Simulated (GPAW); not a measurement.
# InRh (Pm-3m): the In K absorption edge, part 2 of 3

What does one-electron theory with a core hole give for the In K edge of InRh (Pm-3m)?

GPAW 26.7.0; X-ray absorption from dipole matrix elements to empty bands, plane-wave PAW LDA.

So far. Step 2 (The field without a hole): The mesh shows no gap, so the system is treated as a metal and the core electron is put at the Fermi level (neutral cell). Step 3 (Spectrum without a core hole, In atom 1): Main maxima below 30 eV (height): 8.8 eV (1.27) and 29.2 eV (1.05). A K edge sees empty p states on the absorber.

## 5. Spectrum with XCH, In atom 1

The holes are 5.5 Å apart. In GPAW the data set carries the hole's charge, so charge=0 means a charged cell and charge=-1 a neutral one. The excited electron is kept in the cell, where it fills the lowest empty states and screens the hole. After the field has converged, empty bands are computed with the density fixed and the dipole matrix elements are summed.

File xas.py:

```python
import numpy as np
from ase import Atoms
from ase.parallel import parprint, paropen
from gpaw import GPAW, PW, FermiDirac, Mixer, MixerDif, setup_paths
from gpaw.test import gen
setup_paths.insert(0, '.')
gen('In', name='fch1s', xcname='LDA', corehole=(1, 0, 1), write_xml=True)
from gpaw.mpi import world
world.barrier()

atoms = Atoms('In4Rh4',
    cell=[[3.196, 3.196, 3.196],
     [-3.196, 3.196, -3.196],
     [-3.196, 3.196, 3.196]],
    scaled_positions=[[0.5, 0, 0],
     [0, 0.5, 0],
     [0.5, 0.5, 0.5],
     [0, 0, 0.5],
     [0, 0, 0],
     [0.5, 0.5, 0],
     [0, 0.5, 0.5],
     [0.5, 0, 0.5]],
    pbc=True)
atoms.calc = calc = GPAW(legacy_gpaw=True, mode=PW(430, force_complex_dtype=True), xc='LDA', setups={0: 'fch1s'},
    kpts={'size': (6, 6, 6), 'gamma': True}, occupations=FermiDirac(0.1),
    charge=-1, mixer=Mixer(0.1, 5, 50), maxiter=150,
    convergence={'density': 0.0001, 'eigenstates': 1e-6}, txt='scf.txt')
energy = atoms.get_potential_energy() + calc.get_reference_energy()
ef = calc.get_fermi_level()
out = dict(energy=energy, fermi=ef, forces=atoms.get_forces().tolist())
parprint(f'all-electron energy {energy:.4f} eV, Fermi level {ef:.4f} eV')
ev = np.array([[calc.get_eigenvalues(k, s) for k in range(len(calc.get_ibz_k_points()))] for s in range(calc.get_number_of_spins())])
out['homo'], out['lumo'], out['counts'] = ev[ev < ef].max(), ev[ev > ef].min(), sorted(set((ev < ef).sum((0, 2)).tolist()))
out['filled'] = (ev[:, 0] < ef).sum(1).tolist()

from ase.units import Ha
from gpaw.xas import dipole_matrix_elements
nb = int(calc.get_number_of_electrons() / 2) + 101
top, nb = nb, nb + 8 + nb // 12
nscf = calc.fixed_density(kpts={'size': (6, 6, 6), 'gamma': True}, nbands=nb,
    convergence={'bands': top, 'eigenstates': 5e-3}, maxiter=60, txt='nscf.txt')
cell = atoms.cell.array
ops = [cell.T @ U.T @ np.linalg.inv(cell.T) for U in nscf.wfs.kd.symmetry.op_scc]
E = np.arange(-6, 34, 0.1)
fwhm = np.interp(E, [4, 25], [7.91, 7.91])
Y, X, zero, highest = 0, 0, 1e9, 1e9
for spin in range(nscf.get_number_of_spins()):
    wfs = nscf.wfs
    mine = wfs.bd.get_slice()  # this rank's bands
    A = dipole_matrix_elements(wfs.setups[0])
    eps = np.zeros((wfs.kd.nibzkpts, nb))
    d = np.zeros((3, A.shape[1], wfs.kd.nibzkpts, nb), complex)
    for kpt in wfs.kpt_u:
        if kpt.s == spin and 0 in kpt.P_ani:
            eps[kpt.k, mine] = kpt.eps_n * Ha
            d[:, :, kpt.k, mine] = (kpt.weight * wfs.nspins / 2) ** 0.5 * np.inner(A, kpt.P_ani[0])
    world.sum(eps)
    world.sum(d)
    T = np.einsum('amkn,bmkn->abkn', d, d.conj()).real
    T = sum(np.einsum('ai,ijkn,bj->abkn', R, T, R) for R in ops) / len(ops)
    empty = eps > ef
    zero, highest = min(zero, eps[empty].min()), min(highest, eps[:, top - 1].min())
    lines = [(eps, T, empty)] if spin == 0 else lines + [(eps, T, empty)]
for eps, T, empty in lines:
    f = np.einsum('aakn->akn', T).reshape(3, -1)
    x = eps.ravel() - zero
    w = np.interp(x, E, fwhm) / 2.35482
    g = np.exp(-0.5 * ((E[:, None] - x) / w) ** 2) / (w * (2 * np.pi) ** 0.5)
    Y = Y + (f * empty.ravel()) @ g.T
    X = X + (f * ~empty.ravel()) @ g.T
out.update(E=E.round(2).tolist(), xas=Y.tolist(), xes=X.tolist(), zero=zero, valid=highest - zero, nk=len(eps), nb=nb)
for i in range(0, len(E), 10):
    parprint(f'{E[i]:7.2f}', *(f'{v:10.3e}' for v in Y[:, i]))
import json
with paropen('out.json', 'w') as f:
    json.dump(out, f)
```

Run with:

```console
$ OMP_NUM_THREADS=1 mpirun -n 4 gpaw python xas.py
```

Numbers of over 12 decimals in the logs are rounded to 6 here.

What it wrote:

```text
Input parameters:
  charge: -1
  convergence: {density: 0.0001,
                eigenstates: 1e-06}
  kpts: {gamma: True,
         size: (6, 6, 6)}
  maxiter: 150
  mixer: {backend: pulay,
          beta: 0.1,
          method: separate,
          nmaxold: 5,
          weight: 50}
  mode: {ecut: 430.0,
         force_complex_dtype: True,
         name: pw}
  occupations: {fixmagmom: False,
                name: fermi-dirac,
                width: 0.1}
  setups: {0: fch1s}

Initialize ...

[... PAW data sets ...]

Reference energy: -1131372.296157  # eV

Spin-paired calculation

[... convergence settings ...]
Symmetries present (total): 12
  [... symmetry matrices ...]

216 k-points: 6 x 6 x 6 Monkhorst-Pack grid + [1/12,1/12,1/12]
32 k-points in the irreducible part of the Brillouin zone
       k-points in crystal coordinates                weights
   0:     0.00000000    0.00000000    0.00000000          1/216
   1:     0.00000000    0.16666667    0.16666667          6/216
   2:     0.00000000    0.33333333   -0.33333333          2/216
   3:     0.00000000    0.33333333    0.16666667          6/216
   4:     0.00000000    0.33333333    0.33333333          6/216
   5:     0.00000000    0.50000000    0.33333333         12/216
   6:     0.00000000    0.50000000    0.50000000          3/216
   7:     0.16666667    0.00000000    0.16666667          6/216
   8:     0.16666667    0.16666667    0.16666667          6/216
   9:     0.16666667    0.16666667    0.33333333         12/216
          ...
  31:     0.50000000    0.50000000    0.50000000          1/216

Wave functions: Plane wave expansion
  Cutoff energy: 430.000 eV
  Number of coefficients (min, max): 2598, 2659
  Pulay-stress correction: 0.000000 eV/Ang^3 (de/decut=0.000000)
  Using FFTW library
  Wavefunction extrapolation:
    Improved wavefunction reuse through dual PAW basis

Occupation numbers: Fermi-Dirac:
  width: 0.1000  # eV

Eigensolver
   Davidson(niter=2)

Densities:
  Coarse grid: 27*27*27 grid
  Fine grid: 54*54*54 grid
  Total Charge: 0.000000

Density mixing:
  Method: separate
  Backend: pulay
  Linear mixing parameter: 0.1
  old densities: 5
  Width of damping distribution: 1.1
  Damping of long wavelength oscillations: 50

[... Hamiltonian set-up ...]
Number of atoms: 8
Number of atomic orbitals: 84
Number of bands in calculation: 72
Number of valence electrons: 113
Bands to converge: occupied

... initialized

Initializing position-dependent things.

Density initialized from atomic densities
Creating initial wave functions:
  72 bands from LCAO basis set

                 Rh
              In
            In      In

         Rh      Rh
               Rh
            In

Atomic positions and initial magnetic moments

Positions:
   0 In     1.598000    1.598000    1.598000    ( 0.0000,  0.0000,  0.0000)
   1 In    -1.598000    1.598000   -1.598000    ( 0.0000,  0.0000,  0.0000)
   2 In    -1.598000    4.794000    1.598000    ( 0.0000,  0.0000,  0.0000)
   3 In    -1.598000    1.598000    1.598000    ( 0.0000,  0.0000,  0.0000)
   4 Rh     0.000000    0.000000    0.000000    ( 0.0000,  0.0000,  0.0000)
   5 Rh     0.000000    3.196000    0.000000    ( 0.0000,  0.0000,  0.0000)
   6 Rh    -3.196000    3.196000    0.000000    ( 0.0000,  0.0000,  0.0000)
   7 Rh     0.000000    3.196000    3.196000    ( 0.0000,  0.0000,  0.0000)

Unit cell:
           periodic     x           y           z      points  spacing
  1. axis:    yes    3.196000    3.196000    3.196000    27     0.1674
  2. axis:    yes   -3.196000    3.196000   -3.196000    27     0.1674
  3. axis:    yes   -3.196000    3.196000    3.196000    27     0.1674

  Lengths:   5.535634   5.535634   5.535634
  Angles:   70.528779  70.528779 109.471221

Effective grid spacing dv^(1/3) = 0.1879

iter:   1   -62.605521
iter:   2   -61.887338   -1.46  -1.39
iter:   3   -60.658257   -1.34  -1.44
iter:   4   -60.623537   -3.12  -1.89
iter:   5   -60.502963   -3.12  -1.89
iter:   6   -60.595990   -1.79  -1.90
iter:   7   -60.330884   -2.29  -2.03
iter:   8   -60.330740   -4.00  -3.01
iter:   9   -60.329520c  -4.95  -3.24
iter:  10   -60.329025c  -5.42  -3.33
iter:  11   -60.329018c  -5.54  -3.34
iter:  12   -60.328700c  -5.84  -3.40
iter:  13   -60.328617c  -6.00c -3.56
iter:  14   -60.328599c  -6.25c -3.83
iter:  15   -60.328581c  -6.21c -3.93
iter:  16   -60.328586c  -7.34c -4.64c

Converged after 16 iterations.

Dipole moment: (0.000000, -0.000000, 0.000000) |e|*Ang

Energy contributions relative to reference atoms: (reference = -1131372.296157)

Kinetic:        +71.502013
Potential:      -66.396430
External:        +0.000000
XC:             -65.350497
Entropy (-ST):   -0.179622
Local:           +0.006139
SIC:             +0.000000
--------------------------
Free energy:    -60.418397
Extrapolated:   -60.328586

Showing only first 2 kpts
 Kpt  Band  Eigenvalues  Occupancy
  0    54      9.77974    2.00000
  0    55      9.77974    2.00000
  0    56     10.49849    1.99360
  0    57     10.49851    1.99360

  1    54      9.70578    2.00000
  1    55      9.74893    2.00000
  1    56     10.64343    1.97301
[...]
Fermi level: 11.07263

No gap
No difference between direct/indirect transitions

Forces in eV/Ang:
  0 In   -0.00000   -0.00000    0.00000
  1 In    0.00000    0.00000    0.00000
  2 In    0.00000    0.00000    0.00000
  3 In    0.00000    0.00000    0.00000
  4 Rh    0.00000    0.00000    0.00000
  5 Rh   -0.00000    0.00000    0.00000
  6 Rh    0.00000    0.00000    0.00000
  7 Rh   -0.00000    0.00000    0.00000
Scalar-relativistic atomic LDA calculation for In (Indium, Z=49)
Core hole in 1s state (1s occupation: 1.0)
750 radial gridpoints.
|------------------------------------------------|
|------------------------------------------------|
[... the atom generator's iteration count ...]

Energy contributions:
-------------------------
Kinetic:    +5011.498431
XC:          -139.186330
Potential:  -9717.082001
-------------------------
Total:      -4844.769900

state      eigenvalue         ekin         rmax
-----------------------------------------------
1s^1.0 : -1041.429737  1307.814509        0.019
2s^2.0 :  -158.894443   276.621694        0.107
2p^6.0 :  -144.457712   265.266805        0.085
3s^2.0 :   -30.906173    78.936934        0.310
3p^6.0 :   -25.920716    73.967952        0.302
3d^10.0:   -17.751812    67.653522        0.251
4s^2.0 :    -5.129466    21.303129        0.750
4p^6.0 :    -3.583045    18.210022        0.788
4d^10.0:    -1.255654    12.089910        0.885
5s^2.0 :    -0.660150     2.990870        1.992
5p^1.0 :    -0.387573     1.875673        2.413
-----------------------------------------------
(units: Bohr and Hartree)

Generating PAW setup
Kinetic energy of the core from tauc = 5003.343445099523
Cutoffs:
rc(s)=2.240
rc(p)=2.350
rc(d)=2.170
rc(vbar)=2.230
rc(comp)=2.150
rc(nct)=2.350

Kinetic energy of the core states: 4882.741918
Charge: 1.0
Core electrons: 35.0
Valence electrons: 13.0
Pseudo-core charge: 0.399899
Shape function alpha=2.163
Pseudo-electron charge 6.108974
state    eigenvalue         norm
--------------------------------
5s(2) :    -0.660150     1.151852
*s    :     0.339850
5p(1) :    -0.387573     1.028477
*p    :     0.612427
4d(10):    -1.255654     0.237689
*d    :    -0.255654
--------------------------------

Diagonalizing with gridspacing h=0.050

state   all-electron     PAW
-------------------------------
5s:      -0.660150    -0.661222
5p:      -0.387573    -0.389203
4d:      -1.255654    -1.256519
*f:                   -0.025681
-------------------------------
all-electron energy -1131432.6247 eV, Fermi level 11.0726 eV
[...]
31.00  1.724e-08  1.724e-08  1.724e-08
  32.00  1.682e-08  1.682e-08  1.682e-08
  33.00  1.649e-08  1.649e-08  1.649e-08
```

Wall time 70 s (4 MPI ranks of AMD EPYC 9R14 (Zen 4), shared host); peak memory 0.41 GiB.

The In K spectrum, In atom 1, excited-electron core hole (neutral cell) (energy from the lowest empty level; intensity scaled to a mean of 1 over the first 20 eV):

```csv
E (eV),intensity
-2.0,0.26
-1.0,0.37
0.0,0.51
1.0,0.66
2.0,0.82
3.0,0.97
4.0,1.10
5.0,1.20
6.0,1.26
7.0,1.28
8.0,1.26
9.0,1.21
10.0,1.15
11.0,1.08
12.0,1.02
13.0,0.97
14.0,0.93
15.0,0.89
16.0,0.87
17.0,0.86
18.0,0.85
19.0,0.86
20.0,0.87
21.0,0.89
22.0,0.91
23.0,0.92
24.0,0.94
25.0,0.96
26.0,0.98
27.0,0.99
28.0,0.99
29.0,0.99
30.0,0.97
31.0,0.95
32.0,0.93
```

Main maxima below 30 eV (height): 7.0 eV (1.28) and 27.8 eV (0.99). 

## 6. Spectrum with FCH, In atom 1

The holes are 5.5 Å apart. In GPAW the data set carries the hole's charge, so charge=0 means a charged cell and charge=-1 a neutral one. The excited electron is left out and a uniform background balances the charge. After the field has converged, empty bands are computed with the density fixed and the dipole matrix elements are summed.

Changed against the first core-hole run: core hole to FCH.

xas.py, as its differences from that of step 5:

```diff
@@ -25,3 +25,3 @@
     kpts={'size': (6, 6, 6), 'gamma': True}, occupations=FermiDirac(0.1),
-    charge=-1, mixer=Mixer(0.1, 5, 50), maxiter=150,
+    charge=0, mixer=Mixer(0.1, 5, 50), maxiter=150,
     convergence={'density': 0.0001, 'eigenstates': 1e-6}, txt='scf.txt')
```

What it wrote:

```text
Input parameters:
  convergence: {density: 0.0001,
                eigenstates: 1e-06}
  kpts: {gamma: True,
         size: (6, 6, 6)}
  maxiter: 150
  mixer: {backend: pulay,
          beta: 0.1,
          method: separate,
          nmaxold: 5,
          weight: 50}
  mode: {ecut: 430.0,
         force_complex_dtype: True,
         name: pw}
  occupations: {fixmagmom: False,
                name: fermi-dirac,
[...]
*d    :    -0.255654
--------------------------------

Diagonalizing with gridspacing h=0.050

state   all-electron     PAW
-------------------------------
5s:      -0.660150    -0.661222
5p:      -0.387573    -0.389203
4d:      -1.255654    -1.256519
*f:                   -0.025681
-------------------------------
all-electron energy -1131443.5770 eV, Fermi level 10.7528 eV
[...]
32.00  1.704e-08  1.704e-08  1.704e-08
  33.00  1.665e-08  1.665e-08  1.665e-08
[key lines of the parts left out:]
Converged after 13 iterations.
Dipole moment: (0.000000, -0.000000, 0.000000) |e|*Ang
Free energy:    -71.340715
Fermi level: 10.75285
```

The job ended after 60 s (4 MPI ranks; peak memory 0.41 GiB).

```csv
E (eV),first run,this run
-2.0,0.26,0.25
-1.0,0.37,0.36
0.0,0.51,0.49
1.0,0.66,0.64
2.0,0.82,0.79
3.0,0.97,0.94
4.0,1.10,1.08
5.0,1.20,1.18
6.0,1.26,1.25
7.0,1.28,1.28
8.0,1.26,1.27
9.0,1.21,1.23
10.0,1.15,1.17
11.0,1.08,1.11
12.0,1.02,1.04
13.0,0.97,0.99
14.0,0.93,0.94
15.0,0.89,0.90
16.0,0.87,0.87
17.0,0.86,0.86
18.0,0.85,0.85
19.0,0.86,0.85
20.0,0.87,0.86
21.0,0.89,0.88
22.0,0.91,0.90
23.0,0.92,0.92
24.0,0.94,0.94
25.0,0.96,0.96
26.0,0.98,0.98
27.0,0.99,0.99
28.0,0.99,1.00
29.0,0.99,0.99
30.0,0.97,0.98
31.0,0.95,0.96
32.0,0.93,0.93
```

The scaled spectrum changes by 2 % r.m.s. The highest intensity below 24 eV goes from 7.0 eV (1.28) to 7.2 eV (1.28).

The photon energy of the zero moves by -0.18 eV.

## 7. Reference energy of the cell

The cell and mesh change for the next run, so it gets a reference energy of its own.

File scf.py:

```python
import numpy as np
from ase import Atoms
from ase.parallel import parprint, paropen
from gpaw import GPAW, PW, FermiDirac, Mixer, MixerDif, setup_paths
from gpaw.test import gen
setup_paths.insert(0, '.')
gen('In', name='nch1s', xcname='LDA', corehole=(1, 0, 0), write_xml=True)
from gpaw.mpi import world
world.barrier()

atoms = Atoms('InRh',
    cell=[[3.196, 0, 0],
     [0, 3.196, 0],
     [0, 0, 3.196]],
    scaled_positions=[[0.5, 0.5, 0.5],
     [0, 0, 0]],
    pbc=True)
atoms.calc = calc = GPAW(legacy_gpaw=True, mode=PW(430, force_complex_dtype=True), xc='LDA', setups={0: 'nch1s'},
    kpts={'size': (8, 8, 8), 'gamma': True}, occupations=FermiDirac(0.1),
    charge=0, mixer=Mixer(0.1, 5, 50), maxiter=150,
    convergence={'density': 0.0001, 'eigenstates': 1e-6}, txt='scf.txt')
energy = atoms.get_potential_energy() + calc.get_reference_energy()
ef = calc.get_fermi_level()
out = dict(energy=energy, fermi=ef, forces=atoms.get_forces().tolist())
parprint(f'all-electron energy {energy:.4f} eV, Fermi level {ef:.4f} eV')
ev = np.array([[calc.get_eigenvalues(k, s) for k in range(len(calc.get_ibz_k_points()))] for s in range(calc.get_number_of_spins())])
out['homo'], out['lumo'], out['counts'] = ev[ev < ef].max(), ev[ev > ef].min(), sorted(set((ev < ef).sum((0, 2)).tolist()))
out['filled'] = (ev[:, 0] < ef).sum(1).tolist()
import json
with paropen('out.json', 'w') as f:
    json.dump(out, f)
```

Run with:

```console
$ OMP_NUM_THREADS=1 mpirun -n 4 gpaw python scf.py
```

What it wrote:

```text
Input parameters:
  convergence: {density: 0.0001,
                eigenstates: 1e-06}
  kpts: {gamma: True,
         size: (8, 8, 8)}
  maxiter: 150
  mixer: {backend: pulay,
          beta: 0.1,
          method: separate,
          nmaxold: 5,
          weight: 50}
  mode: {ecut: 430.0,
         force_complex_dtype: True,
         name: pw}
  occupations: {fixmagmom: False,
                name: fermi-dirac,
[...]
*s    :     0.688594
5p(1) :    -0.099218     1.008179
*p    :     0.900782
4d(10):    -0.688051     0.308169
*d    :     0.311949
--------------------------------

Diagonalizing with gridspacing h=0.050

state   all-electron     PAW
-------------------------------
5s:      -0.311406    -0.312130
5p:      -0.099218    -0.099945
4d:      -0.688051    -0.689005
*f:                    0.063553
-------------------------------
all-electron energy -289856.4248 eV, Fermi level 10.7625 eV
[key lines of the parts left out:]
Converged after 13 iterations.
Dipole moment: (0.000000, -0.000000, -0.000000) |e|*Ang
Free energy:    -13.019848
Fermi level: 10.76249
```

Run time: 4.8 s. Hardware: 4 MPI ranks; peak memory 0.17 GiB.

## 8. Spectrum with XCH, In atom 1

A smaller cell brings the holes closer; here they are 3.2 Å apart.

Changed against the first core-hole run: supercell atoms from 8 to 2; the field's mesh follows (6×6×6 to 8×8×8).

xas.py, as its differences from that of step 6:

```diff
@@ -10,18 +10,12 @@
 
-atoms = Atoms('In4Rh4',
-    cell=[[3.196, 3.196, 3.196],
-     [-3.196, 3.196, -3.196],
-     [-3.196, 3.196, 3.196]],
-    scaled_positions=[[0.5, 0, 0],
-     [0, 0.5, 0],
-     [0.5, 0.5, 0.5],
-     [0, 0, 0.5],
-     [0, 0, 0],
-     [0.5, 0.5, 0],
-     [0, 0.5, 0.5],
-     [0.5, 0, 0.5]],
+atoms = Atoms('InRh',
+    cell=[[3.196, 0, 0],
+     [0, 3.196, 0],
+     [0, 0, 3.196]],
+    scaled_positions=[[0.5, 0.5, 0.5],
+     [0, 0, 0]],
     pbc=True)
 atoms.calc = calc = GPAW(legacy_gpaw=True, mode=PW(430, force_complex_dtype=True), xc='LDA', setups={0: 'fch1s'},
-    kpts={'size': (6, 6, 6), 'gamma': True}, occupations=FermiDirac(0.1),
-    charge=0, mixer=Mixer(0.1, 5, 50), maxiter=150,
+    kpts={'size': (8, 8, 8), 'gamma': True}, occupations=FermiDirac(0.1),
+    charge=-1, mixer=Mixer(0.1, 5, 50), maxiter=150,
     convergence={'density': 0.0001, 'eigenstates': 1e-6}, txt='scf.txt')
@@ -37,6 +31,7 @@
 from gpaw.xas import dipole_matrix_elements
-nb = int(calc.get_number_of_electrons() / 2) + 101
-top, nb = nb, nb + 8 + nb // 12
-nscf = calc.fixed_density(kpts={'size': (6, 6, 6), 'gamma': True}, nbands=nb,
-    convergence={'bands': top, 'eigenstates': 5e-3}, maxiter=60, txt='nscf.txt')
+nb = int(calc.get_number_of_electrons() / 2) + 28
+top = nb
+nscf = calc.fixed_density(kpts={'size': (8, 8, 8), 'gamma': True},
+    convergence={'eigenstates': 1.0}, txt='nscf.txt')
+nscf.diagonalize_full_hamiltonian(nbands=nb)
 cell = atoms.cell.array
```

Run with:

```console
$ OMP_NUM_THREADS=1 mpirun -n 4 gpaw python xas.py
```

What it wrote:

```text
Input parameters:
  charge: -1
  convergence: {density: 0.0001,
                eigenstates: 1e-06}
  kpts: {gamma: True,
         size: (8, 8, 8)}
  maxiter: 150
  mixer: {backend: pulay,
          beta: 0.1,
          method: separate,
          nmaxold: 5,
          weight: 50}
  mode: {ecut: 430.0,
         force_complex_dtype: True,
         name: pw}
  occupations: {fixmagmom: False,
[...]
*d    :    -0.255654
--------------------------------

Diagonalizing with gridspacing h=0.050

state   all-electron     PAW
-------------------------------
5s:      -0.660150    -0.661222
5p:      -0.387573    -0.389203
4d:      -1.255654    -1.256519
*f:                   -0.025681
-------------------------------
all-electron energy -261863.3440 eV, Fermi level 11.8260 eV
[...]
32.00  1.558e-08  1.558e-08  1.558e-08
  33.00  1.538e-08  1.538e-08  1.538e-08
[key lines of the parts left out:]
Converged after 12 iterations.
Dipole moment: (0.000000, -0.000000, 0.000000) |e|*Ang
Free energy:    -21.335672
Fermi level: 11.82596
```

Run time: 8.2 s. Hardware: 4 MPI ranks; peak memory 0.24 GiB; 32 s of CPU time.

These settings depart from the first run's and aren't meant as converged.

Against the first run the r.m.s. difference is 4 %. The highest intensity below 24 eV goes from 7.0 eV (1.28) to 6.2 eV (1.24).

```csv
E (eV),first run,this run
-2.0,0.26,0.27
-0.5,0.44,0.46
1.0,0.66,0.70
2.5,0.90,0.94
4.0,1.10,1.13
5.5,1.24,1.23
7.0,1.28,1.23
8.5,1.24,1.17
10.0,1.15,1.08
11.5,1.05,1.00
13.0,0.97,0.95
14.5,0.91,0.92
16.0,0.87,0.90
17.5,0.85,0.90
19.0,0.86,0.90
20.5,0.88,0.92
22.0,0.91,0.93
23.5,0.93,0.95
25.0,0.96,0.96
26.5,0.99,0.96
28.0,0.99,0.94
29.5,0.98,0.91
31.0,0.95,0.87
```

[end of part 2 of 3]

[Banner, clock and machine lines of the logs are left out without a mark of their own.]

[Logs are printed without paths, hosts, clocks, repeated set-up lines and the standing remarks that a program may print on its own settings, such as how far it seeks lower states.]

[Hosts, paths, dates, database ids (printed as entryN), source tags and the programs' standing remarks are cut or masked in the printed files.]

[Lists of maxima count a maximum above −3 eV only where it reaches 4 % of the highest in the window and stands out from its surroundings by 2 % of it (1.5 % where it reaches 55 %); shoulders and weaker maxima are passed over, and of the rest the first, up to two pre-edge ones and the few strongest are named.]
